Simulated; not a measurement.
## 1T-HgBrI bilayer, like faces together: dipole of the cell against applied field, fitted and tested on a withheld row

System: 1T-HgBrI bilayer, like faces together, 2 I, 2 Hg and 2 Br in the cell. Cell as run: a = 4.192, b = 4.192, c = 27.645 Å, angles 90.0, 90.0, 120.0°, 6 atoms. From the study “1T-HgBrI bilayer (like faces together) in a perpendicular field”.

Method: plane-wave DFT, PBE-D3(BJ), built-in PAW; response to a field along the normal, atoms held. The program's warnings: xc potential rough in thin density. Semilocal functionals give gaps that are too small, and excitons are not included. The field series itself is without spin-orbit coupling.

Results; the value marked ? is withheld:

```tsv
applied field (V/Å)	dipole of the cell (e·Å)
-0.05	-0.0424
0	?
0.05	0.0457
0.1	0.0898
0.2	0.1780
0.3	0.2664
```

Q: What dipole of the cell should the row at applied field = 0 V/Å hold? Fit a suitable law to the other rows.

**Law.** In a weak field the induced dipole is proportional to the field, so the points should lie on a straight line whose intercept is the permanent dipole. In symbols, p = c0 + c1 F, with dipole of the cell in e·Å.

**Fit.** Least squares on 5 rows: the means are 0.12 for F and 0.1075 for the value; the sums about the means are Sxx = 0.073 and Sxy = 0.064405. So c1 = Sxy/Sxx = 0.88226 and c0 = 0.1075 − c1 × 0.12 = 0.0016288.

```tsv
applied field (V/Å)	computed	fit	computed − fit
-0.05	-0.0424	-0.04248	0.00008
0.05	0.0457	0.04574	-0.00004
0.1	0.0898	0.08985	-0.00005
0.2	0.1780	0.17808	-0.00008
0.3	0.2664	0.26631	0.00009
```

The slope, 0.882 e Å²/V, is the response of the cell; times 14.40 eV Å it is a polarisability volume α of 12.7 Å³. Over the cell's area of 15.22 Å², 4πα/A = 10.5 Å, which in a slab model is d (1 − 1/ε).

**Prediction.** At applied field = 0 V/Å the law predicts 0.00163 e·Å. The computed value is 0.0017 e·Å, within one unit of its last digit of the prediction. The row lies between fitted rows, so this is an interpolation. The miss is of the size of the rounding of the printed values.

Wall times in the study that this comes from, which may hold more runs than are used here (PBE-D3(BJ), HgIBr, 6 atoms, k-mesh 18×18×1, cutoff 420 eV), all on 4 threads of Intel Xeon Platinum 8375C at 2.90GHz (Ice Lake), shared host:

| run | runs | wall time |
| --- | --- | --- |
| SCF, bands and DOS | 2 | 39 to 51 s each |
| SCF and bands | 4 | 26 to 33 s each |

[Logs are printed without paths, hosts, clocks, repeated set-up lines and the standing remarks that a program may print on its own settings, such as how far it seeks lower states.]

[Hosts, paths, dates, database ids (printed as entryN), source tags and the programs' standing remarks are cut or masked in the printed files.]

[Maps of the electrostatic potential energy from the program leave out the sawtooth potential of an applied field or a dipole correction, so their vacuum need not be flat; planar profiles and work functions include it.]
